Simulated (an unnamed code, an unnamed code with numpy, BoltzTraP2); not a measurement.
# Carriers in CsCuBr2 (invented, alpha-NaFeO2 type), part 3 of 4

How do electrons and holes move in CsCuBr2 (invented, alpha-NaFeO2 type)? Find the band edges, their curvature and the transport coefficients against doping.

unnamed code; DFT PBE, scalar-relativistic, plane waves, PAW.

So far, gap on the ground-state mesh (eV): step 2 (a first look on a coarse mesh) 1.14; step 3 (rough relaxation) 1.08; step 4 (relaxation) 1.09; step 5 (tight relaxation) 1.09. The relaxed cell has a = 4.315, c = 23.027 Å (conventional setting).

### Step 7. Effective masses

Central differences along 13 directions give the curvature at each extremum. Two step lengths are used, which the caption names.

The input, input.yaml:

```yaml
crystal:
  lattice:
    - [2.1572609563, 1.245495368, 7.6757010014]
    - [-2.1572609563, 1.245495368, 7.6757010014]
    - [0.0, -2.4909902135, 7.6757010862]
  atoms:
    - { symbol: Cs, position: [1.0, 0.0, 0.0] }
    - { symbol: Cu, position: [0.5, 0.5, 0.5] }
    - { symbol: Br, position: [0.2243872455, 0.2243872455, 0.2243872455] }
    - { symbol: Br, position: [0.7756127545, 0.7756127545, 0.7756127545] }
kpoints:
  mp_grid: { grid: [9, 9, 9] }
hamiltonian:
  xc: pbe
scf:
  occupations: { method: gaussian, width: 0.01 }
  n_extra_bands: 10
output:
  eigenvalues: true
  eigenstates:
    kpoints:
      - [0.0, 0.0, 0.0]
      - [0.00274671, -0.00274671, 0.0]
      - [0.001585814, 0.001585814, -0.003171627]
      - [0.009773006, 0.009773006, 0.009773006]
      - [0.003063557, -0.000820877, -0.002242679]
      - [0.000820877, -0.003063557, 0.002242679]
      - [0.008852776, 0.004968342, 0.006910559]
      - [-0.004968342, -0.008852776, -0.006910559]
      [... 151 more points cut here ...]
checkpoint:
  read: start.run
  write: ck
  compress: false
  write_wavefunctions: false
  write_every: 100000
```

The run is started by

```sh
$ dft run input.yaml --threads 2 --pin off --max-ram 5120MiB --backend cpu --events-out ev --progress --plain --runs-dir out
```

Numbers of over 12 decimals in the logs are rounded to 6 here.

The log of the run:

```text
[...]
Crystal: 4 atoms, lattice volume = 123.741 Å³
Basis set: ecut = 420 eV, 2413 PW (Γ), FFT grids on a1−a3, a2−a3, a3
Bands: 31, of which v1, the nominal top of the filled ones, is band 21 counted from 1 (20 counted from 0)
Symmetry: 12 space group operations
[...]
k-points: 85 of 729
[...]
SCF iter   3: F=-17865.493325 eV  HF=-17865.493325 eV  |F-HF|=4.73e-11  |Δ(HF+E_count)|=  4.37e-11  Δρ=4.91e-7  dr2=2.46e-10  ethr=1.20e-12  ⟨swp⟩=1.1  Hψ=6245  notcnv=0
SCF 1 converged in 3 iterations: F = -17865.493325 eV  dr2 = 2.46e-10
[...]
SCF converged after 3 iterations
Free energy (F): -17865.493325 eV
[...]
Internal energy: -17865.493325 eV  (E = F + TS)
E sigma→0 (E₀):  -17865.493325 eV
Fermi energy:    6.414954 eV
[...]
--- Band table (eV; the first three rows and the last of 85) ---
  k-point 0: bands = [... 17 lower, 5.1179, 5.2007, 5.8216, 5.8216, 6.9616, 8.8553, 9.5862, 10.5387, ... 6 higher]
  k-point 1: bands = [... 17 lower, 5.1558, 5.2386, 5.7609, 5.8060, 7.3894, 9.0237, 9.6430, 10.5473, ... 6 higher]
  k-point 2: bands = [... 17 lower, 5.2143, 5.2665, 5.6227, 5.7872, 8.1613, 9.0855, 9.7211, 10.8711, ... 6 higher]
  k-point 84: bands = [... 17 lower, 5.1553, 5.2404, 5.7441, 5.8297, 8.0545, 8.5465, 9.4791, 10.2810, ... 6 higher]
```

Wall time 21 s (2 threads of Arm Neoverse V1, shared host); peak memory 0.55 GiB; 41 s of CPU time.

This step gave:

```
gap                             : 1.092 eV
least direct gap at the extrema : 1.14 eV
```

Principal masses from central differences at 0.008 and 0.03 1/Å; none where several bands meet, where no mass tensor could be fitted or where the gap at the point is too small for a parabola. Band extrema:

| band | point | k1 | k2 | k3 | valleys in the zone | degeneracy | E - E_VBM (eV) | direct gap there (eV) | m1 (m_e) | m2 (m_e) | m3 (m_e) | DOS mass of one valley (m_e) | conductivity mass (m_e) | non-parabolicity (1/eV) |
| --- | --- | --- | --- | --- | --- | --- | --- | --- | --- | --- | --- | --- | --- | --- |
| conduction | Γ | 0 | 0 | 0 | 1 | 1 | 1.092 | 1.14 | 0.282 | 0.282 | 0.327 | 0.296 | 0.296 | - |
| valence | T | -0.5 | -0.5 | -0.5 | 1 | 2 | 0 | 2.11 | - | - | - | - | - | - |
| valence | L | 0 | 0 | -0.5 | 3 | 1 | -0.0444 | 2.656 | 1.04 | 3.38 | 12.8 | 3.55 | 2.24 | - |

Cartesian directions of the cell. Directional masses, by row:

| band | point | branch from the edge | offset from the edge (eV) | m along 100 (m_e) | m along 010 (m_e) | m along 001 (m_e) | m along 110 (m_e) | m along 101 (m_e) | m along 011 (m_e) | m along 111 (m_e) |
| --- | --- | --- | --- | --- | --- | --- | --- | --- | --- | --- |
| conduction | Γ | 1 | 0 | 0.282 | 0.282 | 0.327 | 0.282 | 0.303 | 0.303 | 0.296 |
| valence | T | 1 | 0 | 3.13 | 3.13 | 5.46 | 3.13 | 4.67 | 2.6 | 5.71 |
| valence | T | 2 | 0 | 0.837 | 0.838 | 5.46 | 0.837 | 1.38 | 1.79 | 1.05 |
| valence | L | 1 | 0 | 1.03 | 7.33 | 4.2 | 1.81 | 1.67 | 3.5 | 1.96 |

Band alignment, in eV, zero at the valence-band maximum:

|  | energy (eV) |
| --- | --- |
| conduction Γ | 1.09 |
| valence T | 0.00 |
| valence T | 0.00 |
| valence L | -0.04 |

The refined gap is 1.092 eV, within a few meV of the value on the ground-state mesh. Spin–orbit coupling is left out, and with these heavy atoms it can move the edges and change the masses.

### Step 8. Transport from the interpolated bands

The bands are interpolated by star functions and summed on a fine mesh. With rigid bands and one relaxation time τ, the Seebeck coefficient is free of τ and the conductivities scale with it.

This step: DFT PBE, scalar-relativistic, plane waves, PAW (unnamed code with numpy post-processing).

Numbers from this step:

| Property | Result |
| --- | --- |
| hole density-of-states mass at 300 K | 8.72 m_e, all valleys |
| electron density-of-states mass at 300 K | 0.3 m_e, all valleys; rough where light |
| gap used | 1.092 eV |

Rigid bands, constant relaxation time; rows that the mesh does not resolve are left out; y agrees with x. Transport, by row, the first 40 of 47 rows:

| T (K) | doping (cm^-3, + holes) | mu - E_VBM (eV) | S x (uV/K) | S z (uV/K) | sigma/tau x (1/(Ω m s)) | sigma/tau z (1/(Ω m s)) | kappa_e/tau x (W/(m K s)) | kappa_e/tau z (W/(m K s)) | S² sigma/tau x (W/(m K² s)) | S² sigma/tau z (W/(m K² s)) | R_H, B along z (cm³/C) | Lorenz number (1e-8 V²/K²) | conductivity mass (m_e) | minority/majority carriers | mean S with tau ~ 1/DOS (uV/K) |
| --- | --- | --- | --- | --- | --- | --- | --- | --- | --- | --- | --- | --- | --- | --- | --- |
| 300 | -1.00e21 | 1.958 | -11.5 | -3.7 | 5.35e19 | 3.34e19 | 3.91e14 | 2.36e14 | 7.08e9 | 4.56e8 | -0.0061 | 2.42 | 0.602 | 8.10e-34 | 7.6 |
| 300 | -3.00e20 | 1.559 | -22.5 | -20.3 | 2.24e19 | 1.71e19 | 1.62e14 | 1.23e14 | 1.13e10 | 7.02e9 | -0.0208 | 2.41 | 0.41 | 1.40e-26 | -6.6 |
| 300 | -1.00e20 | 1.334 | -43.8 | -41.9 | 8.64e18 | 6.99e18 | 6.10e13 | 4.91e13 | 1.66e10 | 1.23e10 | -0.0625 | 2.35 | 0.348 | 2.50e-22 | -23 |
| 300 | -3.00e19 | 1.201 | -89.8 | -88.3 | 2.78e18 | 2.32e18 | 1.82e13 | 1.51e13 | 2.24e10 | 1.81e10 | -0.208 | 2.18 | 0.322 | 1.40e-19 | -59.3 |
| 300 | -1.00e19 | 1.135 | -156.6 | -155.6 | 9.54e17 | 8.02e17 | 5.75e12 | 4.79e12 | 2.34e10 | 1.94e10 | -0.624 | 2 | 0.312 | 5.40e-18 | -117.6 |
| 300 | -3.00e18 | 1.09 | -248.1 | -247.3 | 2.90e17 | 2.44e17 | 1.65e12 | 1.38e12 | 1.78e10 | 1.49e10 | -2.08 | 1.9 | 0.308 | 1.00e-16 | -203.6 |
| 300 | -1.00e18 | 1.057 | -339 | -338.2 | 9.70e16 | 8.18e16 | 5.43e11 | 4.53e11 | 1.11e10 | 9.36e9 | -6.23 | 1.86 | 0.307 | 1.10e-15 | -292.3 |
| 300 | -1.00e17 | 0.996 | -535.7 | -534.8 | 9.72e15 | 8.20e15 | 5.38e10 | 4.50e10 | 2.79e9 | 2.35e9 | -62.3 | 1.84 | 0.306 | 1.20e-13 | -487.9 |
| 300 | 1.00e17 | 0.2268 | 973.8 | 963.3 | 8.27e14 | 1.75e14 | 3.52e9 | 8.77e8 | 7.84e8 | 1.63e8 | 75.6 | 1.44 | 4.62 | 1.20e-13 | 882 |
| 300 | 1.00e18 | 0.1673 | 775.4 | 764.9 | 8.27e15 | 1.75e15 | 3.52e10 | 8.77e9 | 4.97e9 | 1.03e9 | 7.56 | 1.44 | 4.62 | 1.20e-15 | 683.6 |
| 300 | 3.00e18 | 0.1389 | 680.8 | 670.3 | 2.48e16 | 5.26e15 | 1.06e11 | 2.63e10 | 1.15e10 | 2.36e9 | 2.52 | 1.44 | 4.62 | 1.30e-16 | 589 |
| 300 | 1.00e19 | 0.1077 | 577.2 | 566.8 | 8.25e16 | 1.75e16 | 3.51e11 | 8.75e10 | 2.75e10 | 5.62e9 | 0.756 | 1.44 | 4.63 | 1.20e-17 | 485.4 |
| 300 | 3.00e19 | 0.0791 | 483 | 472.7 | 2.47e17 | 5.22e16 | 1.05e12 | 2.61e11 | 5.76e10 | 1.17e10 | 0.252 | 1.44 | 4.65 | 1.30e-18 | 391.3 |
| 300 | 1.00e20 | 0.0474 | 380.7 | 371 | 8.14e17 | 1.71e17 | 3.45e12 | 8.60e11 | 1.18e11 | 2.36e10 | 0.0754 | 1.44 | 4.7 | 1.20e-19 | 289.6 |
| 300 | 3.00e20 | 0.0174 | 289.8 | 281.7 | 2.37e18 | 4.93e17 | 9.95e12 | 2.49e12 | 1.99e11 | 3.91e10 | 0.025 | 1.43 | 4.85 | 1.20e-20 | 200.5 |
| 300 | 1.00e21 | -0.0187 | 196.2 | 192.7 | 7.24e18 | 1.46e18 | 2.95e13 | 7.49e12 | 2.79e11 | 5.41e10 | 0.00729 | 1.39 | 5.31 | 9.10e-22 | 115 |
| 600 | -1.00e21 | 1.95 | -23.4 | -3.2 | 5.29e19 | 3.21e19 | 7.64e14 | 4.01e14 | 2.89e10 | 3.29e8 | -0.00614 | 2.33 | 0.613 | 1.10e-16 | 14.1 |
| 600 | -3.00e20 | 1.552 | -45 | -40.4 | 2.21e19 | 1.68e19 | 3.10e14 | 2.31e14 | 4.47e10 | 2.73e10 | -0.0208 | 2.33 | 0.416 | 8.00e-13 | -14.3 |
| 600 | -1.00e20 | 1.324 | -84.7 | -81.1 | 8.47e18 | 6.80e18 | 1.11e14 | 8.77e13 | 6.07e10 | 4.48e10 | -0.0626 | 2.18 | 0.356 | 2.00e-10 | -48.3 |
| 600 | -3.00e19 | 1.18 | -155.5 | -152.5 | 2.70e18 | 2.23e18 | 3.25e13 | 2.61e13 | 6.54e10 | 5.19e10 | -0.209 | 1.99 | 0.332 | 1.10e-8 | -111.8 |
| 600 | -1.00e19 | 1.096 | -237.8 | -235.2 | 9.20e17 | 7.65e17 | 1.05e13 | 8.50e12 | 5.21e10 | 4.23e10 | -0.626 | 1.89 | 0.324 | 1.60e-7 | -190.1 |
| 600 | -3.00e18 | 1.024 | -336.8 | -334.3 | 2.78e17 | 2.32e17 | 3.11e12 | 2.52e12 | 3.16e10 | 2.59e10 | -2.08 | 1.85 | 0.322 | 2.20e-6 | -287 |
| 600 | -1.00e18 | 0.9644 | -430.1 | -427.6 | 9.30e16 | 7.75e16 | 1.03e12 | 8.36e11 | 1.72e10 | 1.42e10 | -6.25 | 1.83 | 0.321 | 2.10e-5 | -379.6 |
| 600 | -1.00e17 | 0.8442 | -627.4 | -625.2 | 9.33e15 | 7.78e15 | 1.06e11 | 8.43e10 | 3.67e9 | 3.04e9 | -62.4 | 1.87 | 0.32 | 0.0021 | -576.9 |
| 600 | 1.00e17 | 0.5258 | 955.5 | 764.4 | 5.06e14 | 1.24e14 | 5.75e10 | 4.31e10 | 4.62e8 | 72300000 | 32.4 | 23.2 | 7.46 | 0.0021 | -904.2 |
| 600 | 1.00e18 | 0.4069 | 842.6 | 858.9 | 4.85e15 | 1.07e15 | 2.51e10 | 1.17e10 | 3.44e9 | 7.90e8 | 8.36 | 0.959 | 7.85 | 2.10e-5 | 654.7 |
| 600 | 3.00e18 | 0.3501 | 748.7 | 767.2 | 1.45e16 | 3.21e15 | 6.00e10 | 2.20e10 | 8.15e9 | 1.89e9 | 2.8 | 0.733 | 7.85 | 2.40e-6 | 685.7 |
| 600 | 1.00e19 | 0.2878 | 645.1 | 663.9 | 4.84e16 | 1.07e16 | 1.94e11 | 6.85e10 | 2.02e10 | 4.71e9 | 0.842 | 0.707 | 7.86 | 2.10e-7 | 597.4 |
| 600 | 3.00e19 | 0.2309 | 550.5 | 569.3 | 1.45e17 | 3.20e16 | 5.79e11 | 2.04e11 | 4.40e10 | 1.04e10 | 0.28 | 0.705 | 7.87 | 2.40e-8 | 504.1 |
| 600 | 1.00e20 | 0.1683 | 446.8 | 465.9 | 4.82e17 | 1.06e17 | 1.92e12 | 6.76e11 | 9.61e10 | 2.31e10 | 0.084 | 0.704 | 7.91 | 2.10e-9 | 401.1 |
| 600 | 3.00e20 | 0.1105 | 352.3 | 372 | 1.43e18 | 3.15e17 | 5.69e12 | 2.00e12 | 1.77e11 | 4.36e10 | 0.0279 | 0.704 | 8.01 | 2.30e-10 | 307.9 |
| 600 | 1.00e21 | 0.0449 | 248.9 | 270.8 | 4.54e18 | 1.01e18 | 1.81e13 | 6.43e12 | 2.81e11 | 7.42e10 | 0.00827 | 0.705 | 8.37 | 1.90e-11 | 209.2 |
| 900 | -3.00e20 | 1.54 | -66.9 | -59.1 | 2.16e19 | 1.62e19 | 4.36e14 | 3.08e14 | 9.70e10 | 5.67e10 | -0.0209 | 2.2 | 0.426 | 4.00e-8 | -23.7 |
| 900 | -1.00e20 | 1.305 | -119.9 | -114.5 | 8.23e18 | 6.54e18 | 1.53e14 | 1.16e14 | 1.18e11 | 8.57e10 | -0.0628 | 2.04 | 0.368 | 2.50e-6 | -73.1 |
| 900 | -3.00e19 | 1.145 | -202.4 | -197.7 | 2.61e18 | 2.12e18 | 4.51e13 | 3.50e13 | 1.07e11 | 8.29e10 | -0.209 | 1.9 | 0.346 | 6.50e-5 | -151.3 |
| 900 | -1.00e19 | 1.038 | -289.7 | -285.4 | 8.86e17 | 7.25e17 | 1.49e13 | 1.16e13 | 7.43e10 | 5.90e10 | -0.627 | 1.84 | 0.339 | 7.70e-4 | -236.6 |
| 900 | -3.00e18 | 0.9378 | -389.5 | -385.7 | 2.70e17 | 2.21e17 | 4.67e12 | 3.54e12 | 4.09e10 | 3.29e10 | -2.07 | 1.88 | 0.336 | 0.0093 | -336.1 |
| 900 | -1.00e18 | 0.8558 | -473.6 | -472.5 | 9.68e16 | 7.93e16 | 2.19e12 | 1.39e12 | 2.17e10 | 1.77e10 | -5.77 | 2.35 | - | 0.075 | -423.8 |
| 900 | -1.00e17 | 0.768 | -533.6 | -557.7 | 3.23e16 | 2.60e16 | 2.32e12 | 8.66e11 | 9.19e9 | 8.09e9 | -16.9 | 6.75 | - | 0.72 | -520.3 |
| 900 | 1.00e17 | 0.742 | -525.4 | -574.6 | 2.37e16 | 1.88e16 | 2.83e12 | 9.30e11 | 6.55e9 | 6.21e9 | -22.4 | 11.1 | - | 0.72 | -551.5 |

Mean of the diagonal. The Seebeck coefficient by p-type doping:

| p-type doping (cm^-3) | 300 K (μV/K) | 600 K (μV/K) | 900 K (μV/K) |
| --- | --- | --- | --- |
| 1.0e17 | 970 | 892 | -542 |
| 1.0e18 | 772 | 848 | -287 |
| 3.0e18 | 677 | 755 | 320 |
| 1.0e19 | 574 | 651 | 611 |
| 3.0e19 | 480 | 557 | 572 |
| 1.0e20 | 377 | 453 | 475 |
| 3.0e20 | 287 | 359 | 380 |
| 1.0e21 | 195 | 256 | 276 |

The density of states has structure finer than the step of the table below, so its rows give means over 0.1 eV, whole bins alone (the curve runs from -1.5 to 2.58 eV). Peaks (eV: height): -0.74: 53.0, -0.64: 60.0, -0.26: 30.6, -0.12: 21.5.

The density of states by energy, zero at the valence-band maximum; means over each step:

energy (eV), density of states (states/eV/cell) and a bar:
```
     -0.9        0.0 
     -0.8        5.3 ######
     -0.7       27.6 ##############################
     -0.6       27.1 #############################
     -0.5        0.0 
     -0.4        0.0 
     -0.3       10.1 ###########
     -0.2       13.8 ###############
     -0.1       14.8 ################
      0.0        1.4 ##
      0.1        0.0 
      0.2        0.0 
      0.3        0.0 
      0.4        0.0 
      0.5        0.0 
      0.6        0.0 
      0.7        0.0 
      0.8        0.0 
      0.9        0.0 
      1.0        0.0 
      1.1        0.0 
      1.2        0.0 
      1.3        0.1 
      1.4        0.1 
      1.5        0.1 
      1.6        0.2 
      1.7        0.2 
      1.8        0.2 
      1.9        0.3 
      2.0        0.4 
      2.1        0.5 #
      2.2        0.6 #
      2.3        0.6 #
      2.4        0.7 #
      2.5        1.0 #
```

The hot, lightly doped rows show conduction by both carriers. Its onset is set by the gap, which a semilocal level does not get right.

Settings: bands on 18×18×18 points, 3240 star functions (5 a point), sums on 120×120×120; no shift of the gap.

The thermal density-of-states mass of electrons, 0.3 mₑ, agrees with 0.30 mₑ from the curvature and the valley count.

### Step 9. BoltzTraP2

A public code on the same bands checks the own sums.

This step: DFT PBE, scalar-relativistic, plane waves, PAW; rigid bands, constant relaxation time (BoltzTraP2 26.3.1).

The run is started by

```sh
$ btp2 -vv -n 2 interpolate -m 3 -e -0.1 -E 0.1 boltztrap.boltztrap
$ btp2 -vv -n 2 integrate interpolation.bt2 200:900:200
```

The log of the run:

```text
[... loader messages cut ...]
INFO    │ successfully loaded a VASP calculation
INFO    │ Fermi energy: 0.235770
INFO    │ Number of independent second-order linear response tensors: 2
INFO    │ Nvalence (before BANDANA) = 42.0
INFO    │ BANDANA output
INFO    │ 15 0.116762 0.143185 True
INFO    │ 16 0.187062 0.189910 True
INFO    │ 17 0.188080 0.193545 True
INFO    │ 18 0.191119 0.194018 True
INFO    │ 19 0.204258 0.215706 True
INFO    │ 20 0.206630 0.215706 True
INFO    │ 21 0.255832 0.338211 True
INFO    │ 22 0.307111 0.368176 True
INFO    │ Nvalence (after BANDANA chops off low and high lying bands) = 12.0
INFO    │ there are 580 irreducible k points in the input
INFO    │ 1740 irreducible k points have been requested
INFO    │ 12 unique rotations
INFO    │ 20880 total k points in the sphere
INFO    │ 1843 irreducible k points have been generated
INFO    │ the interpolation took 0.837 s
INFO    │ about to save the results to <dir>
INFO    │ saving the results took 0.0909 s
INFO    │ successfully loaded a BT2 calculation
INFO    │ Fermi energy: 0.235770
INFO    │ sucessfully loaded interpolation.bt2
INFO    │ rebuilding the bands took 0.724 s
INFO    │ computing the DOS took 0.431 s
INFO    │ smoothing the DOS took 0.000926 s
INFO    │ Temperatures: [200. 400. 600. 800.]
INFO    │ Fermi level from DFT: 0.235770
INFO    │ Refined Fermi level: 0.235679
INFO    │ Intrinsic chemical potential for each T: [0.23567875 0.23567875 0.23567875 0.23567875]
INFO    │ Chemical potentials: [0.13989395 0.14021059 0.14052724 0.14084388 0.14116052 0.14147717
INFO    │  ...
INFO    │ computing the FD moments took 0.308 s
INFO    │ trace output file: interpolation.trace
INFO    │ conductivity/seebeck output file: interpolation.condtens
INFO    │ Hall coefficient output file: interpolation.halltens
INFO    │ JSON output file: interpolation.btj
```

The job ended after 6.2 s (2 threads; peak memory 1.1 GiB; 7.1 s of CPU time).

(Continued in part 4 of 4.)

[Launcher and loader lines and one remark on files are left out of these logs.]

[Logs are printed without paths, hosts, clocks, repeated set-up lines and the standing remarks that a program may print on its own settings, such as how far it seeks lower states.]

[Hosts, paths, dates, database ids (printed as entryN), source tags and the programs' standing remarks are cut or masked in the printed files.]
